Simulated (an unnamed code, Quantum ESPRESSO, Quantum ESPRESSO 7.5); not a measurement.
# Sc(0001), 4 layers, one monolayer of F on fcc sites: capacitance across a vacuum gap

How does the Fermi level of Sc(0001), 4 layers, one monolayer of F on fcc sites move as charge is added against a counter-electrode?

Method: plane-wave DFT, PBE, GBRV ultrasoft pseudopotentials (geometry by the unnamed code with PAW datasets; geometry under PBE), in Quantum ESPRESSO 7.5.

### 1. Set-up

The cell holds 5 atoms: 4 Sc and 1 F. Cell: a = 3.310 Å, b = 3.310 Å, c = 25.914 Å, α = 90.0°, β = 90.0°, γ = 60.0°. It derives from Sc. Vacuum lies along c.

This run has no spin polarisation although its electron count is odd. A spin-polarised state was not tried and may lie lower.

### 2. Geometry from the unnamed code

A relaxation in the unnamed code fixes the structure of this slab for the runs on it.

File input.yaml:

```yaml
crystal:
  lattice:
    - [3.31, 0.0, 0.0]
    - [1.655, 2.8665440865, 0.0]
    - [0.0, 0.0, 25.91421]
  atoms:
    - { symbol: Sc, position: [0.6666666667, 0.6666666667, 0.3009931617] }
    - { symbol: Sc, position: [0.0, 0.0, 0.4027932937] }
    - { symbol: Sc, position: [0.6666666667, 0.6666666667, 0.5045934258] }
    - { symbol: Sc, position: [0.0, 0.0, 0.6063935578] }
    - { symbol: F, position: [0.3333333333, 0.3333333333, 0.653668726] }
kpoints:
  mp_grid: { grid: [12, 12, 1] }
hamiltonian:
  xc: pbe
scf:
  occupations: { method: fermi_dirac, width: 0.1 }
  convergence: { dr2_threshold: 1.0e-08 }
efield:
  axis: 3
  dipole_correction: true
  ramp_position: 0.97
  ramp_width: 0.04
relax:
  f_tol: 0.01
  constraints: [{ sites: [0, 1] }]
output:
  write_potential: true
  write_density: true
  volumetric_format: npy
```

Command:

```sh
$ dft run input.yaml --threads 4 --pin off --max-ram 8192MiB --backend cpu --events-out ev --progress --plain --runs-dir out
```

Numbers of over 12 decimals in the logs are rounded to 6 here.

Log:

```text
Engine: dft, aarch64-unknown-linux-gnu
Pseudopotentials: kind: paw
Pseudopotential: Sc, paw, valence charge 11, recommended cutoff 420 eV (normal), Sc.paw
Pseudopotential: F, paw, valence charge 7, recommended cutoff 420 eV (normal), F.paw
Functional definition: PBE
  parameter kappa = 0.804
  parameter beta = 0.066725
  exchange = pbe_x(kappa = kappa, mu = beta*pi^2/3)
  correlation = pbe_c(beta = beta)
Crystal: 5 atoms, lattice volume = 245.881 Å³
Basis set: ecut = 420 eV, 4875 PW (Γ), exchange–correlation on 48×48×360 points (8 copies of the dense FFT grid, shifted against one another)
Bands: 31, of which v1, the nominal top of the filled ones, is band 26 counted from 1 (25 counted from 0)
Symmetry: 6 space group operations
Space group: P3m1 (ITA 156), of the structure as read, at distance tolerance 6.3e-5 Å
k-points: 19 of 144 (time reversal used)
Non-local potential: Sc, projectors of the file, l = 0: 3, l = 1: 2, l = 2: 3, l = 3: 1
Non-local potential: F, projectors of the file, l = 0: 2, l = 1: 2, l = 2: 1
PAW form: soft (Blöchl's): semilocal exchange-correlation on the pseudo side does not see the compensation charge
PAW one-centre angular grid: Sc, 590 points (default); XC on 64 Gauss nodes
PAW one-centre angular grid: F, 110 points (default); XC on 64 Gauss nodes
Initial density: superposition of atomic densities (neutral atoms: chi_scale 0, normalization atom), corrected by the library's trained network
Initial wavefunctions: pseudopotential atomic-orbital guess
Functional: x = pbe(κ = 0.804, μ = 0.219515), c = pbe(β = 0.066725)
SCF iter   1: F=—  HF=-9353.358309 eV  |F-HF|=—  |Δ(HF+E_count)|=         —  Δρ=1.77e-2  dr2=2.80e1  ethr=1.77e-3  p=0.026 e·Å  D=1.92e-2 V/Å  ΔV_dip=-0.50 eV  dr2_dipole=1.40e1  V_vac-E_F(+/−)=3.30/3.80 eV  ⟨swp⟩=7.3  Hψ=2621  notcnv=0
efield: sawtooth ramp at fractional position 0.9700 (set: `efield.ramp_position`, or a place that a band, a saddle search or an elastic batch's reference lends), width 0.0400; the density the first Hamiltonian is built on has a dipole p = 0.026 e·Å; the dipole correction subtracts the counter field D = 1.92e-2 V/Å, which shifts the + side's vacuum level by -0.50 eV against the − side's; the planar-averaged density in the ramp window peaks in size at 4.9e-5 e/Å³
preconditioner: auto → LDOS  [metal: Δε(μ)=0.009 eV  Ē_g=4.089 eV  σ=0.100 eV  W_gap=0.02  n_scr=16 (ndim 8)  ℏωp=9.8 eV  f_vac=0.518  D(μ)=7.75/eV (n_scr^D=60)  β→1.0]
SCF iter   2: F=—  HF=-9353.086658 eV  |F-HF|=—  |Δ(HF+E_count)|=   2.72e-1  Δρ=6.99e-3  dr2=2.52e0  ethr=1.77e-3  p=-0.059 e·Å  D=-4.35e-2 V/Å  ΔV_dip=1.13 eV  dr2_dipole=1.35e0  V_vac-E_F(+/−)=4.54/3.42 eV  ⟨swp⟩=2.2  Hψ=815  notcnv=0
SCF iter   3: F=—  HF=-9353.058708 eV  |F-HF|=—  |Δ(HF+E_count)|=   2.80e-2  Δρ=1.14e-3  dr2=1.04e-2  ethr=1.77e-3  p=-0.046 e·Å  D=-3.37e-2 V/Å  ΔV_dip=0.87 eV  dr2_dipole=7.04e-5  V_vac-E_F(+/−)=4.45/3.58 eV  ⟨swp⟩=1.2  Hψ=705  notcnv=0
SCF iter   4: F=—  HF=-9353.059815 eV  |F-HF|=—  |Δ(HF+E_count)|=   1.11e-3  Δρ=4.15e-4  dr2=1.37e-3  ethr=2.03e-5  p=-0.042 e·Å  D=-3.12e-2 V/Å  ΔV_dip=0.81 eV  dr2_dipole=6.62e-5  V_vac-E_F(+/−)=4.41/3.60 eV  ⟨swp⟩=1.9  Hψ=689  notcnv=0
SCF iter   5: F=—  HF=-9353.059980 eV  |F-HF|=—  |Δ(HF+E_count)|=   1.66e-4  Δρ=1.51e-4  dr2=2.25e-4  ethr=2.68e-6  p=-0.041 e·Å  D=-3.05e-2 V/Å  ΔV_dip=0.79 eV  dr2_dipole=1.13e-4  V_vac-E_F(+/−)=4.41/3.62 eV  ⟨swp⟩=1.9  Hψ=646  notcnv=0
SCF iter   6: F=—  HF=-9353.059995 eV  |F-HF|=—  |Δ(HF+E_count)|=   1.44e-5  Δρ=5.18e-5  dr2=1.70e-5  ethr=4.40e-7  p=-0.041 e·Å  D=-3.00e-2 V/Å  ΔV_dip=0.78 eV  dr2_dipole=1.60e-7  V_vac-E_F(+/−)=4.41/3.63 eV  ⟨swp⟩=2.3  Hψ=977  notcnv=0
SCF iter   7: F=—  HF=-9353.059998 eV  |F-HF|=—  |Δ(HF+E_count)|=   3.67e-6  Δρ=2.04e-5  dr2=2.34e-6  ethr=3.33e-8  p=-0.040 e·Å  D=-2.98e-2 V/Å  ΔV_dip=0.77 eV  dr2_dipole=5.76e-8  V_vac-E_F(+/−)=4.41/3.64 eV  ⟨swp⟩=2.1  Hψ=975  notcnv=0
SCF iter   8: F=—  HF=-9353.059898 eV  |F-HF|=—  |Δ(HF+E_count)|=   1.00e-4  Δρ=8.71e-6  dr2=3.80e-7  ethr=4.59e-9  p=-0.040 e·Å  D=-2.97e-2 V/Å  ΔV_dip=0.77 eV  dr2_dipole=2.05e-10  V_vac-E_F(+/−)=4.41/3.64 eV  ⟨swp⟩=2.0  Hψ=966  notcnv=0
SCF iter   9: F=—  HF=-9353.059898 eV  |F-HF|=—  |Δ(HF+E_count)|=   1.00e-7  Δρ=3.15e-6  dr2=8.71e-8  ethr=7.45e-10  p=-0.040 e·Å  D=-2.97e-2 V/Å  ΔV_dip=0.77 eV  dr2_dipole=2.36e-8  V_vac-E_F(+/−)=4.41/3.64 eV  ⟨swp⟩=2.1  Hψ=968  notcnv=0
SCF iter  10: F=-9353.059898 eV  HF=-9353.059898 eV  |F-HF|=1.21e-8  |Δ(HF+E_count)|=   3.60e-8  Δρ=1.01e-6  dr2=3.97e-9  ethr=1.96e-11  p=-0.040 e·Å  D=-2.96e-2 V/Å  ΔV_dip=0.77 eV  dr2_dipole=1.43e-11  V_vac-E_F(+/−)=4.41/3.64 eV  ⟨swp⟩=7.6  Hψ=3822  notcnv=0
SCF 1 converged in 10 iterations: F = -9353.059898 eV  dr2 = 3.97e-9
  greatest PAW one-centre occupation: 0.998 electrons in one spin orbital (limit 2), on the Sc atom at site 1 (counted from 0), in its partial waves of l = 0
relax step   1: F+E_penalty+E_count = -9353.05989830 eV  Δ(F+E_penalty+E_count) = +0.000e0 eV  max|allowed force component| = 6.594e-1 eV/Å  Δτ_max = 0.0000 Å  (10 SCF iters, accepted)
Initial density: handed on by an earlier stage of this run
Initial wavefunctions: those handed on with the density
iter 1 solved again at ethr=1.72e-3 eV; its pass at ethr=3.10e-3 eV (dr2=8.79e-1 eV) is discarded
SCF iter   1: F=—  HF=-9353.130102 eV  |F-HF|=—  |Δ(HF+E_count)|=         —  Δρ=6.63e-3  dr2=1.08e0  ethr=1.72e-3  p=-0.040 e·Å  D=-2.96e-2 V/Å  ΔV_dip=0.77 eV  dr2_dipole=2.59e-1  V_vac-E_F(+/−)=4.46/3.69 eV  ⟨swp⟩=1.0  Hψ=2194  notcnv=0
efield: sawtooth ramp at fractional position 0.9700 (set: `efield.ramp_position`, or a place that a band, a saddle search or an elastic batch's reference lends), width 0.0400; the density the first Hamiltonian is built on has a dipole p = -0.040 e·Å; the dipole correction subtracts the counter field D = -2.96e-2 V/Å, which shifts the + side's vacuum level by +0.77 eV against the − side's; the planar-averaged density in the ramp window peaks in size at 1.8e-6 e/Å³
preconditioner: auto → LDOS  [metal: Δε(μ)=0.062 eV  Ē_g=3.981 eV  σ=0.100 eV  W_gap=0.15  n_scr=16 (ndim 8)  ℏωp=9.8 eV  f_vac=0.526  D(μ)=8.86/eV (n_scr^D=86)  β→1.0]
SCF iter   2: F=—  HF=-9353.094532 eV  |F-HF|=—  |Δ(HF+E_count)|=   3.56e-2  Δρ=3.33e-3  dr2=9.13e-2  ethr=1.72e-3  p=-0.000 e·Å  D=-6.12e-5 V/Å  ΔV_dip=0.00 eV  dr2_dipole=2.36e-2  V_vac-E_F(+/−)=3.64/3.64 eV  ⟨swp⟩=2.1  Hψ=746  notcnv=0
[...]
SCF iter   7: F=—  HF=-9353.089548 eV  |F-HF|=—  |Δ(HF+E_count)|=   9.66e-5  Δρ=1.52e-5  dr2=8.81e-7  ethr=6.40e-9  p=-0.010 e·Å  D=-6.99e-3 V/Å  ΔV_dip=0.18 eV  dr2_dipole=1.42e-7  V_vac-E_F(+/−)=3.82/3.64 eV  ⟨swp⟩=2.1  Hψ=1039  notcnv=0
SCF iter   8: F=—  HF=-9353.089548 eV  |F-HF|=—  |Δ(HF+E_count)|=   8.52e-7  Δρ=5.08e-6  dr2=2.10e-7  ethr=1.73e-9  p=-0.010 e·Å  D=-6.99e-3 V/Å  ΔV_dip=0.18 eV  dr2_dipole=8.82e-8  V_vac-E_F(+/−)=3.82/3.64 eV  ⟨swp⟩=2.0  Hψ=942  notcnv=0
SCF iter   9: F=—  HF=-9353.089549 eV  |F-HF|=—  |Δ(HF+E_count)|=   1.46e-7  Δρ=1.28e-6  dr2=1.90e-8  ethr=4.12e-10  p=-0.009 e·Å  D=-6.99e-3 V/Å  ΔV_dip=0.18 eV  dr2_dipole=7.76e-9  V_vac-E_F(+/−)=3.82/3.64 eV  ⟨swp⟩=1.2  Hψ=593  notcnv=0
SCF iter  10: F=-9353.089549 eV  HF=-9353.089549 eV  |F-HF|=8.63e-9  |Δ(HF+E_count)|=   1.81e-8  Δρ=4.13e-7  dr2=6.41e-10  ethr=1.96e-11  p=-0.009 e·Å  D=-6.99e-3 V/Å  ΔV_dip=0.18 eV  dr2_dipole=2.11e-10  V_vac-E_F(+/−)=3.82/3.64 eV  ⟨swp⟩=8.9  Hψ=3673  notcnv=0
SCF 2 converged in 10 iterations: F = -9353.089549 eV  dr2 = 6.41e-10
relax step   2: F+E_penalty+E_count = -9353.08954864 eV  Δ(F+E_penalty+E_count) = -2.965e-2 eV  max|allowed force component| = 1.932e-1 eV/Å  Δτ_max = 0.1881 Å  (10 SCF iters, accepted)
SCF iter   1: F=—  HF=-9353.100145 eV  |F-HF|=—  |Δ(HF+E_count)|=         —  Δρ=3.01e-3  dr2=5.43e-1  ethr=2.31e-3  p=-0.009 e·Å  D=-6.99e-3 V/Å  ΔV_dip=0.18 eV  dr2_dipole=2.23e-1  V_vac-E_F(+/−)=3.80/3.62 eV  ⟨swp⟩=3.0  Hψ=1197  notcnv=0
efield: sawtooth ramp at fractional position 0.9700 (set: `efield.ramp_position`, or a place that a band, a saddle search or an elastic batch's reference lends), width 0.0400; the density the first Hamiltonian is built on has a dipole p = -0.009 e·Å; the dipole correction subtracts the counter field D = -6.99e-3 V/Å, which shifts the + side's vacuum level by +0.18 eV against the − side's; the planar-averaged density in the ramp window peaks in size at 1.3e-6 e/Å³
preconditioner: auto → LDOS  [metal: Δε(μ)=0.017 eV  Ē_g=4.052 eV  σ=0.100 eV  W_gap=0.04  n_scr=16 (ndim 8)  ℏωp=9.8 eV  f_vac=0.522  D(μ)=9.62/eV (n_scr^D=98)  β→1.0]
SCF iter   2: F=—  HF=-9353.094828 eV  |F-HF|=—  |Δ(HF+E_count)|=   5.32e-3  Δρ=9.92e-4  dr2=2.78e-2  ethr=1.07e-3  p=-0.006 e·Å  D=-4.72e-3 V/Å  ΔV_dip=0.12 eV  dr2_dipole=8.06e-3  V_vac-E_F(+/−)=3.77/3.64 eV  ⟨swp⟩=1.2  Hψ=748  notcnv=0
SCF iter   3: F=—  HF=-9353.094712 eV  |F-HF|=—  |Δ(HF+E_count)|=   1.15e-4  Δρ=3.84e-4  dr2=1.16e-3  ethr=5.44e-5  p=-0.005 e·Å  D=-3.95e-3 V/Å  ΔV_dip=0.10 eV  dr2_dipole=1.98e-4  V_vac-E_F(+/−)=3.75/3.64 eV  ⟨swp⟩=1.1  Hψ=590  notcnv=0
SCF iter   4: F=—  HF=-9353.094683 eV  |F-HF|=—  |Δ(HF+E_count)|=   2.90e-5  Δρ=2.42e-4  dr2=4.44e-4  ethr=2.27e-6  p=-0.006 e·Å  D=-4.63e-3 V/Å  ΔV_dip=0.12 eV  dr2_dipole=4.46e-5  V_vac-E_F(+/−)=3.76/3.64 eV  ⟨swp⟩=2.1  Hψ=832  notcnv=0
SCF iter   5: F=—  HF=-9353.094668 eV  |F-HF|=—  |Δ(HF+E_count)|=   1.50e-5  Δρ=6.60e-5  dr2=2.12e-5  ethr=8.71e-7  p=-0.006 e·Å  D=-4.29e-3 V/Å  ΔV_dip=0.11 eV  dr2_dipole=1.97e-6  V_vac-E_F(+/−)=3.75/3.64 eV  ⟨swp⟩=2.0  Hψ=736  notcnv=0
SCF iter   6: F=—  HF=-9353.094667 eV  |F-HF|=—  |Δ(HF+E_count)|=   1.07e-6  Δρ=1.46e-5  dr2=4.56e-7  ethr=4.15e-8  p=-0.006 e·Å  D=-4.30e-3 V/Å  ΔV_dip=0.11 eV  dr2_dipole=7.10e-9  V_vac-E_F(+/−)=3.75/3.64 eV  ⟨swp⟩=2.1  Hψ=806  notcnv=0
SCF iter   7: F=—  HF=-9353.094574 eV  |F-HF|=—  |Δ(HF+E_count)|=   9.31e-5  Δρ=6.70e-6  dr2=1.84e-7  ethr=8.94e-10  p=-0.006 e·Å  D=-4.29e-3 V/Å  ΔV_dip=0.11 eV  dr2_dipole=4.46e-8  V_vac-E_F(+/−)=3.75/3.64 eV  ⟨swp⟩=2.2  Hψ=1049  notcnv=0
SCF iter   8: F=—  HF=-9353.094574 eV  |F-HF|=—  |Δ(HF+E_count)|=   9.47e-8  Δρ=2.26e-6  dr2=1.80e-8  ethr=3.60e-10  p=-0.006 e·Å  D=-4.30e-3 V/Å  ΔV_dip=0.11 eV  dr2_dipole=4.37e-9  V_vac-E_F(+/−)=3.75/3.64 eV  ⟨swp⟩=2.0  Hψ=959  notcnv=0
SCF iter   9: F=-9353.094574 eV  HF=-9353.094574 eV  |F-HF|=6.27e-9  |Δ(HF+E_count)|=   2.92e-8  Δρ=6.15e-7  dr2=1.32e-9  ethr=1.96e-11  p=-0.006 e·Å  D=-4.29e-3 V/Å  ΔV_dip=0.11 eV  dr2_dipole=3.74e-10  V_vac-E_F(+/−)=3.75/3.64 eV  ⟨swp⟩=8.7  Hψ=3651  notcnv=0
SCF 3 converged in 9 iterations: F = -9353.094574 eV  dr2 = 1.32e-9
relax step   3: F+E_penalty+E_count = -9353.09457413 eV  Δ(F+E_penalty+E_count) = -5.025e-3 eV  max|allowed force component| = 7.860e-3 eV/Å  Δτ_max = 0.0498 Å  (9 SCF iters, accepted)
NSCF: frozen V_eff on 19 k-points
the search or the solves at the SCF's close seem to have found levels that the self-consistency loop had missed (the run counts 1). By its estimate they hold 4.90e-9 electrons. The energies and the density leave them out; if the run goes on with those levels, later outputs use occupations computed again with them
WARN: The output density's exchange-correlation potential varies sharply where the density is thin. Do not read a vacuum level from v_tot or v_xc, or from such a field of the output density. On a cell that repeats whose density bears no net charge and no dipole along the vacuum's axis use v_es (v_loc + v_h of the components); under efield.dipole_correction with no amplitude use v_es + v_field, which holds any externa [...]
SCF converged after 9 iterations
Free energy (F): -9353.094574 eV
Harris-Foulkes:  -9353.094574 eV  (|F-HF|=6.27e-9)
Internal energy: -9352.797643 eV  (E = F + TS)
E sigma→0 (E₀):  -9352.946109 eV
Entropy (-TS):   -0.296931 eV (-59.386 meV/atom)
Fermi energy:    1.962571 eV
Dipole field:    D = -0.004316 V/Å  (p = -0.005865 e·Å, saw-weighted, corrected)
Work function:   Φ+ = 3.7550 eV   Φ− = 3.6432 eV
Levels:          The Fermi level and band energies are counted from a zero that moves with the ramp; work functions are not
--- Per-component energies (eV) ---
  E_band       = -1080.838342
  E_kinetic    = 1246.071335
  E_local      = -38327.029154  (includes V_loc(G=0)·N_el)
  E_nonlocal   = 405.464177
  E_hartree    = 18370.177867
  E_xc         = -495.173612
  E_vxc        = -616.199618  (∫ρ·V_xc dr)
  E_paw        = -4021.942465  (= ΣΔE_a)
  E_vpaw       = -529.444468  (= ΣTr[D̂ρ^β])
  E_aug_tail   = 0.002080  (compensation charges beyond the density's cutoff)
  E_efield     = 0.000013  (sawtooth field / dipole correction)
  E_vefield    = -0.057247  (∫n·V_field dr)
  E_ewald      = 13469.632116
  E_smearing   = -0.296931  (= −TS)
  E_closure    = -0.000000  (closes the sum)
  Σ components = -9353.094574   (vs F -9353.094574, Δ=0.00e0)
--- Forces (eV/Å), atoms counted from 1 ---
  atom   1  Sc     0.00000000     0.00000000     0.25565449
  atom   2  Sc    -0.00000000     0.00000000    -0.25476997
  atom   3  Sc     0.00000000    -0.00000000    -0.00008803
  atom   4  Sc     0.00000000    -0.00000000     0.00707299
  atom   5  F      0.00000000    -0.00000000    -0.00785992
  max |Σ_I F_I| component: 9.57e-6 eV/Å
--- Band table (eV; the first three rows and the last of 19) ---
  k-point 0: bands = [... 22 lower, -0.5534, 0.8898, 2.0556, 2.5655, 3.1060, 3.3380, 3.3380, 3.4733, ... 1 higher]
  k-point 1: bands = [... 22 lower, -0.4231, 0.9852, 2.0680, 2.4929, 3.0327, 3.2004, 3.3421, 3.4308, ... 1 higher]
  k-point 2: bands = [... 22 lower, -0.0648, 1.2096, 2.0309, 2.3481, 2.8319, 2.8726, 3.1139, 3.4010, ... 1 higher]
  k-point 18: bands = [... 22 lower, 1.4298, 1.5442, 1.5762, 1.8528, 1.9564, 2.4336, 2.4503, 2.4539, ... 1 higher]
--- Relaxed structure (3 steps of the walk, 3 accepted, 0 SCFs on fresh bases) ---
  F+E_penalty+E_count = -9353.09457413 eV   max|allowed force component| = 7.860e-3 eV/Å
  atoms:
    - { symbol: Sc, position: [0.666667, 0.666667, 0.3009931617] }
    - { symbol: Sc, position: [-1.850371707762447e-17, -1.8503717077624468e-17, 0.4027932937] }
    - { symbol: Sc, position: [0.666667, 0.666667, 0.504316] }
    - { symbol: Sc, position: [-1.997954745886316e-17, -1.909404923011994e-17, 0.604629] }
    - { symbol: F, position: [0.333333, 0.333333, 0.648272] }
```

It took 9.1 s on 4 threads of Arm Neoverse V2, shared host; peak memory 0.55 GiB.

Step by step:

| step | energy less that of the first step (eV) | largest force component (eV/Å) |
| --- | --- | --- |
| 1 | 0.0000 | 0.6594 |
| 2 | -0.0297 | 0.1932 |
| 3 | -0.0347 | 0.0079 |

Forces are held to the 6 operations that the run works with; a distortion that breaks them can't arise in this run.

The atoms that moved most (Å):

```
atom     dx     dy      dz  length
  F5  0.000  0.000  -0.140   0.140
 Sc4  0.000  0.000  -0.046   0.046
 Sc3  0.000  0.000  -0.007   0.007
```

Final coordinates:

```xyz
5
Lattice="3.3100 0.0000 0.0000 1.6550 2.8665 0.0000 0.0000 0.0000 25.9142" Properties=species:S:1:pos:R:3
Sc    3.3100    1.9110    7.8000
Sc    0.0000    0.0000   10.4381
Sc    3.3100    1.9110   13.0690
Sc    0.0000    0.0000   15.6685
F     1.6550    0.9555   16.7995
```

The relaxation lowers the energy by 7 meV an atom. Held were the atoms numbered 1 and 2; the forces quoted are those on the free ones.

This step gave:

```
free energy                     : -9353.0946 eV
energy at zero smearing         : -9352.9461 eV
smearing term TS                : 0.2969 eV
Fermi energy                    : 1.963 eV
symmetry operations             : 6
work function of the upper face : 3.755 eV
work function of the lower face : 3.643 eV
dipole along the normal         : -0.005865 e·Å
```

(Continued in part 2 of 6.)

[Logs are printed without paths, hosts, clocks, repeated set-up lines and the standing remarks that a program may print on its own settings, such as how far it seeks lower states.]

[Hosts, paths, dates, database ids (printed as entryN), source tags and the programs' standing remarks are cut or masked in the printed files.]

[Maps of the electrostatic potential energy from the unnamed code leave out the sawtooth potential of an applied field or a dipole correction, so their vacuum need not be flat; planar profiles and work functions include it.]
